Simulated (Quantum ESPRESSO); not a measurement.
**Pt (Fm-3m): electron-phonon coupling**

How strong is the electron-phonon coupling in Pt (Fm-3m)?

Program: Quantum ESPRESSO 7.5. Level of theory: DFT PBEsol, scalar-relativistic, plane waves, PseudoDojo norm-conserving pseudopotentials. Results are calculated unless marked as measured.

## Step 1: Starting point

The structure is cubic, space group Fm-3m (No. 225). The conventional cell has a = 3.922 Å, b = 3.922 Å, c = 3.922 Å, α = 90.00°, β = 90.00°, γ = 90.00°. Nearest to Pt lie 12 Pt at 2.77 Å.

## Step 2: A first look

Before anything dear is run, a loose run with smearing shows whether this is a metal and how far the cell is from rest.

probe.in reads:

```
&CONTROL
  calculation = 'scf'
  prefix      = 'x'
  outdir      = './tmp'
  pseudo_dir  = './pseudo'
  tprnfor     = .true.
  tstress     = .true.
  verbosity   = 'high'
/
&SYSTEM
  ibrav       = 0
  nat         = 1
  ntyp        = 1
  ecutwfc     = 84.0
  occupations = 'smearing'
  smearing    = 'gaussian'
  degauss     = 0.01
/
&ELECTRONS
  conv_thr         = 1.0d-07
  mixing_beta      = 0.7
  electron_maxstep = 100
/
ATOMIC_SPECIES
 Pt    195.0840  Pt.upf
CELL_PARAMETERS angstrom
     0.000000000    1.960900000    1.960900000
     1.960900000    0.000000000    1.960900000
     1.960900000    1.960900000    0.000000000
ATOMIC_POSITIONS crystal
 Pt     0.000000000   0.000000000   0.000000000
K_POINTS automatic
 8 8 8 0 0 0
```

On the command line:

```bash
$ OMP_NUM_THREADS=1 mpirun -n 4 pw.x -nk 4 -in probe.in > probe.out
```

Output:

```text
[banners, grids, parts of the stress and lines that vanish by symmetry left out]
Program PWSCF v.7.5
     Message from routine setup:
     using ibrav=0 with symmetry is DISCOURAGED, use correct ibrav instead
[...]
kinetic-energy cutoff     =      84.0000  Ry
     charge density cutoff     =     336.0000  Ry
     scf convergence threshold =      1.0E-07
[...]
Exchange-correlation= PBESOL
                           (   1   4  10   8   0   0   0)
[...]
48 Sym. Ops., with inversion, found
[...]
(     0          1          0      )
                  (     0          0          1      )
[...]
( -0.0000000  1.0000000  0.0000000 )
                  ( -0.0000000  0.0000000  1.0000000 )
[...]
(     1          0         -1      )
                  (     0          0         -1      )
[...]
(  1.0000000 -0.0000000 -0.0000000 )
                  (  0.0000000 -1.0000000 -0.0000000 )
[...]
(    -1          1          0      )
                  (     0          1         -1      )
[...]
( -1.0000000  0.0000000 -0.0000000 )
                  ( -0.0000000  1.0000000 -0.0000000 )
[...]
number of k points=    29  Gaussian smearing, width (Ry)=  0.0100
[...]
End of self-consistent calculation
[...]
the Fermi energy is    23.3286 ev
!    total energy              =    -261.11297029 Ry
[...]
convergence has been achieved in   6 iterations
[...]
atom    1 type  1   force =     0.00000000    0.00000000    0.00000000
[...]
Total force =     0.000000     Total SCF correction =     0.000000
[...]
total   stress  (Ry/bohr**3)                   (kbar)     P=      -18.13
[...]
XML data file, charge density, pseudopotentials, collected wavefunctions

   JOB DONE.
```

Elapsed: 1.9 s, on 4 MPI ranks of Arm Neoverse V2, shared host; 7.1 s of CPU time.

Numbers from this step:

* volume per atom: 15.08 Å³
* pressure: -1.813 GPa
* gap on the k-mesh: 0 eV

No gap opens on this mesh, so smearing is kept; the start stands at -1.8 GPa.

## Step 3: Relaxation

The relaxation runs at a cutoff a fifth above that of the response, since stress converges more slowly with the basis than frequencies do. Forces and stress are brought to rest with tight thresholds.

relax.in reads:

```
&CONTROL
  calculation   = 'vc-relax'
  prefix        = 'x'
  outdir        = './tmp'
  pseudo_dir    = './pseudo'
  tprnfor       = .true.
  tstress       = .true.
  forc_conv_thr = 2.0d-05
  etot_conv_thr = 1.0d-07
  nstep         = 40
/
&SYSTEM
  ibrav       = 0
  nat         = 1
  ntyp        = 1
  ecutwfc     = 101
  occupations = 'smearing'
  smearing    = 'mv'
  degauss     = 0.02
/
&ELECTRONS
  conv_thr         = 1.0d-11
  mixing_beta      = 0.7
  electron_maxstep = 100
/
&IONS
/
&CELL
  press_conv_thr = 0.2
/
ATOMIC_SPECIES
 Pt    195.0840  Pt.upf
CELL_PARAMETERS angstrom
     0.000000000    1.960900000    1.960900000
     1.960900000    0.000000000    1.960900000
     1.960900000    1.960900000    0.000000000
ATOMIC_POSITIONS crystal
 Pt     0.000000000   0.000000000   0.000000000
K_POINTS automatic
 16 16 16 0 0 0
```

On the command line:

```bash
$ OMP_NUM_THREADS=1 mpirun -n 4 pw.x -nk 4 -in relax.in > relax.out
```

Output:

```text
[banners, grids, parts of the stress and lines that vanish by symmetry left out]
[banner, memory and clock lines left out]
Program PWSCF v.7.5

[...]
kinetic-energy cutoff     =     101.0000  Ry
     charge density cutoff     =     404.0000  Ry
     scf convergence threshold =      1.0E-11
[...]
energy convergence thresh.=      1.0E-07
     force convergence thresh. =      2.0E-05
     press convergence thresh. =      2.0E-01
     Exchange-correlation= PBESOL
                           (   1   4  10   8   0   0   0)
[...]
48 Sym. Ops., with inversion, found
[...]
number of k points=   145  Marzari-Vanderbilt smearing, width (Ry)=  0.0200
[...]
End of self-consistent calculation
[...]
the Fermi energy is    23.4059 ev
!    total energy              =    -261.11333203 Ry
[...]
convergence has been achieved in   9 iterations
[...]
atom    1 type  1   force =     0.00000000    0.00000000    0.00000000
     Total force =     0.000000     Total SCF correction =     0.000000
[...]
total   stress  (Ry/bohr**3)                   (kbar)     P=      -14.15
[...]
number of bfgs steps    =   0
[...]
CELL_PARAMETERS (angstrom)
[...]
ATOMIC_POSITIONS (crystal)
Pt               0.0000000000        0.0000000000        0.0000000000
[...]
New effective cutoffs (rho, wfc):  404.46  101.49
[...]
End of self-consistent calculation
[...]
the Fermi energy is    23.6329 ev
!    total energy              =    -261.11335118 Ry
[...]
convergence has been achieved in   5 iterations
[...]
atom    1 type  1   force =     0.00000000    0.00000000    0.00000000
     Total force =     0.000000     Total SCF correction =     0.000000
[...]
total   stress  (Ry/bohr**3)                   (kbar)     P=        6.63
[...]
number of bfgs steps    =   1
[...]
CELL_PARAMETERS (angstrom)
[...]
ATOMIC_POSITIONS (crystal)
Pt               0.0000000000        0.0000000000        0.0000000000
[...]
New effective cutoffs (rho, wfc):  403.84  101.33
[...]
End of self-consistent calculation
[...]
the Fermi energy is    23.5605 ev
!    total energy              =    -261.11335634 Ry
[...]
convergence has been achieved in   6 iterations
[...]
atom    1 type  1   force =     0.00000000    0.00000000    0.00000000
     Total force =     0.000000     Total SCF correction =     0.000000
[...]
total   stress  (Ry/bohr**3)                   (kbar)     P=       -0.08
[...]
number of bfgs steps    =   2
[...]
small trust_radius: resetting bfgs history
[...]
CELL_PARAMETERS (angstrom)
[...]
ATOMIC_POSITIONS (crystal)
Pt               0.0000000000        0.0000000000        0.0000000000
[...]
New effective cutoffs (rho, wfc):  403.85  101.33
[...]
End of self-consistent calculation
[...]
the Fermi energy is    23.5617 ev
!    total energy              =    -261.11335634 Ry
[...]
convergence has been achieved in   3 iterations
[...]
atom    1 type  1   force =     0.00000000    0.00000000    0.00000000
     Total force =     0.000000     Total SCF correction =     0.000000
[...]
total   stress  (Ry/bohr**3)                   (kbar)     P=        0.04
[...]
bfgs converged in   4 scf cycles and   3 bfgs steps
[...]
End of BFGS Geometry Optimization
     Final enthalpy           =    -261.1133563417 Ry
     File ./tmp/x.bfgs deleted, as requested
[...]
CELL_PARAMETERS (angstrom)
[...]
ATOMIC_POSITIONS (crystal)
Pt               0.0000000000        0.0000000000        0.0000000000
[...]
Final scf calculation at the relaxed structure.
[...]
kinetic-energy cutoff     =     101.0000  Ry
     charge density cutoff     =     404.0000  Ry
     scf convergence threshold =      1.0E-13
[...]
press convergence thresh. =      2.0E-01
     Exchange-correlation= PBESOL
                           (   1   4  10   8   0   0   0)
[...]
48 Sym. Ops., with inversion, found
[...]
number of k points=   145  Marzari-Vanderbilt smearing, width (Ry)=  0.0200
[...]
c_bands:  1 eigenvalues not converged
[...]
End of self-consistent calculation
[...]
the Fermi energy is    23.5617 ev
!    total energy              =    -261.11335509 Ry
[...]
convergence has been achieved in  10 iterations
[...]
atom    1 type  1   force =     0.00000000    0.00000000    0.00000000
     Total force =     0.000000     Total SCF correction =     0.000000
[...]
total   stress  (Ry/bohr**3)                   (kbar)     P=        0.03
[...]
XML data file, charge density, pseudopotentials, collected wavefunctions
```

Wall time 51 s (4 MPI ranks).

The steps of the relaxation:

| step | energy less that of the first step (eV) | largest force (eV/Å) | pressure (GPa) | volume (Å³) |
| --- | --- | --- | --- | --- |
| 1 | 0.0000 | 0.0000 | -1.42 | 15.08 |
| 2 | -0.0003 | 0.0000 | 0.66 | 14.97 |
| 3 | -0.0003 | 0.0000 | -0.01 | 15.01 |
| 4 | -0.0003 | 0.0000 | 0.00 | 15.01 |
| 5 | -0.0003 | 0.0000 | 0.00 | 15.01 |

```csv
"conventional cell, symmetrised",before,after,change
a (Å),3.922,3.915,-0.2 %
b (Å),3.922,3.915,-0.2 %
c (Å),3.922,3.915,-0.2 %
volume (Å³/atom),15.08,15.01,-0.5 %
```

Final coordinates:

```
Pt
1.0
     0.00000    1.95766    1.95766
     1.95766    0.00000    1.95766
     1.95766    1.95766    0.00000
Pt
1
Direct
  0.00000 0.00000 0.00000
```

The last row of the table of steps is pw.x's closing run on a basis chosen anew for the final cell, so its energy can jump.

Numbers from this step:

```
volume per atom : 15.01 Å³
pressure        : 0.003000 GPa
```

The volume changes by -0.5 % from the cell with which this run began.

## Step 4: Ground state

The response is built on this ground state, so it is converged far tighter than an energy would need. Smearing stays on, as the first look found no gap above 0.3 eV.

scf.in reads:

```
&CONTROL
  calculation = 'scf'
  prefix      = 'x'
  outdir      = './tmp'
  pseudo_dir  = './pseudo'
  tprnfor     = .true.
  tstress     = .true.
/
&SYSTEM
  ibrav       = 0
  nat         = 1
  ntyp        = 1
  ecutwfc     = 84.0
  occupations = 'smearing'
  smearing    = 'mv'
  degauss     = 0.02
/
&ELECTRONS
  conv_thr         = 1.0d-12
  mixing_beta      = 0.7
  electron_maxstep = 100
/
ATOMIC_SPECIES
 Pt    195.0840  Pt.upf
CELL_PARAMETERS angstrom
     0.000000000    1.957658068    1.957658068
     1.957658068    0.000000000    1.957658068
     1.957658068    1.957658068    0.000000000
ATOMIC_POSITIONS crystal
 Pt     0.000000000   0.000000000   0.000000000
K_POINTS automatic
 16 16 16 0 0 0
```

On the command line:

```bash
$ OMP_NUM_THREADS=1 mpirun -n 4 pw.x -nk 4 -in scf.in > scf.out
```

Output:

```text
[banners, grids, parts of the stress and lines that vanish by symmetry left out]
[banner, memory and clock lines left out]
Program PWSCF v.7.5

[...]
kinetic-energy cutoff     =      84.0000  Ry
     charge density cutoff     =     336.0000  Ry
     scf convergence threshold =      1.0E-12
[...]
Exchange-correlation= PBESOL
                           (   1   4  10   8   0   0   0)
[...]
48 Sym. Ops., with inversion, found
[...]
number of k points=   145  Marzari-Vanderbilt smearing, width (Ry)=  0.0200
[...]
End of self-consistent calculation
[...]
the Fermi energy is    23.5617 ev
!    total energy              =    -261.11331378 Ry
[...]
convergence has been achieved in   9 iterations
[...]
atom    1 type  1   force =     0.00000000    0.00000000    0.00000000
     Total force =     0.000000     Total SCF correction =     0.000000
[...]
total   stress  (Ry/bohr**3)                   (kbar)     P=       -0.02
[...]
XML data file, charge density, pseudopotentials, collected wavefunctions
```

The job ended after 7.7 s (4 MPI ranks; 30 s of CPU time).

This step gave:

```
pressure : -0.002 GPa
```

The cell stands at -0.002 GPa, close enough for phonons.

## Step 5: Levels on a dense mesh

The coupling is a sum over pairs of states at the Fermi level and needs a much denser mesh than the density does.

scf_fit.in, as its differences from scf.in of step 4:

```diff
@@ -16,5 +16,6 @@
   degauss     = 0.02
+  la2F        = .true.
 /
 &ELECTRONS
-  conv_thr         = 1.0d-12
+  conv_thr         = 1.0d-10
   mixing_beta      = 0.7
@@ -31,2 +32,2 @@
 K_POINTS automatic
- 16 16 16 0 0 0
+ 32 32 32 0 0 0
```

On the command line:

```bash
$ OMP_NUM_THREADS=1 mpirun -n 4 pw.x -nk 4 -in scf_fit.in > scf_fit.out
```

Output:

```text
[banners, grids, parts of the stress and lines that vanish by symmetry left out]
[banner, memory and clock lines left out]
Program PWSCF v.7.5

[...]
kinetic-energy cutoff     =      84.0000  Ry
     charge density cutoff     =     336.0000  Ry
     scf convergence threshold =      1.0E-10
[...]
Exchange-correlation= PBESOL
                           (   1   4  10   8   0   0   0)
[...]
48 Sym. Ops., with inversion, found
[...]
number of k points=   897  Marzari-Vanderbilt smearing, width (Ry)=  0.0200
[...]
End of self-consistent calculation
[...]
the Fermi energy is    23.5726 ev
!    total energy              =    -261.11331810 Ry
[...]
convergence has been achieved in   8 iterations
[...]
atom    1 type  1   force =     0.00000000    0.00000000    0.00000000
     Total force =     0.000000     Total SCF correction =     0.000000
[...]
total   stress  (Ry/bohr**3)                   (kbar)     P=        0.25
[...]
XML data file, charge density, pseudopotentials, collected wavefunctions
```

Run time: 39 s. Hardware: 4 MPI ranks.

Read from the output:

- pressure: 0.02500 GPa

## Step 6: Self-consistent run for the response

The run on the dense mesh left its levels for the electron-phonon sums; ph.x needs the ground state on the coarse mesh, so pw.x runs once more in the same folder.

scf.in is that of step 4.

On the command line:

```bash
$ OMP_NUM_THREADS=1 mpirun -n 4 pw.x -nk 4 -in scf.in > scf.out
```

Output:

```text
[banners, grids, parts of the stress and lines that vanish by symmetry left out]
[banner, memory and clock lines left out]
Program PWSCF v.7.5

[...]
kinetic-energy cutoff     =      84.0000  Ry
     charge density cutoff     =     336.0000  Ry
     scf convergence threshold =      1.0E-12
[...]
Exchange-correlation= PBESOL
                           (   1   4  10   8   0   0   0)
[...]
48 Sym. Ops., with inversion, found
[...]
number of k points=   145  Marzari-Vanderbilt smearing, width (Ry)=  0.0200
[...]
End of self-consistent calculation
[...]
the Fermi energy is    23.5617 ev
!    total energy              =    -261.11331378 Ry
[...]
convergence has been achieved in   9 iterations
[...]
atom    1 type  1   force =     0.00000000    0.00000000    0.00000000
     Total force =     0.000000     Total SCF correction =     0.000000
[...]
total   stress  (Ry/bohr**3)                   (kbar)     P=       -0.02
[...]
XML data file, charge density, pseudopotentials, collected wavefunctions
```

Elapsed: 7.8 s, on 4 MPI ranks.

Read from the output:

| Property | Result |
| --- | --- |
| pressure | -0.002 GPa |

(Continued in part 2 of 3.)

[Host names and launcher messages were left out of these logs when they were recorded.]

[Logs are printed without paths, hosts, clocks, repeated set-up lines and the standing remarks that a program may print on its own settings, such as how far it seeks lower states.]

[Hosts, paths, dates, database ids (printed as entryN), source tags and the programs' standing remarks are cut or masked in the printed files.]
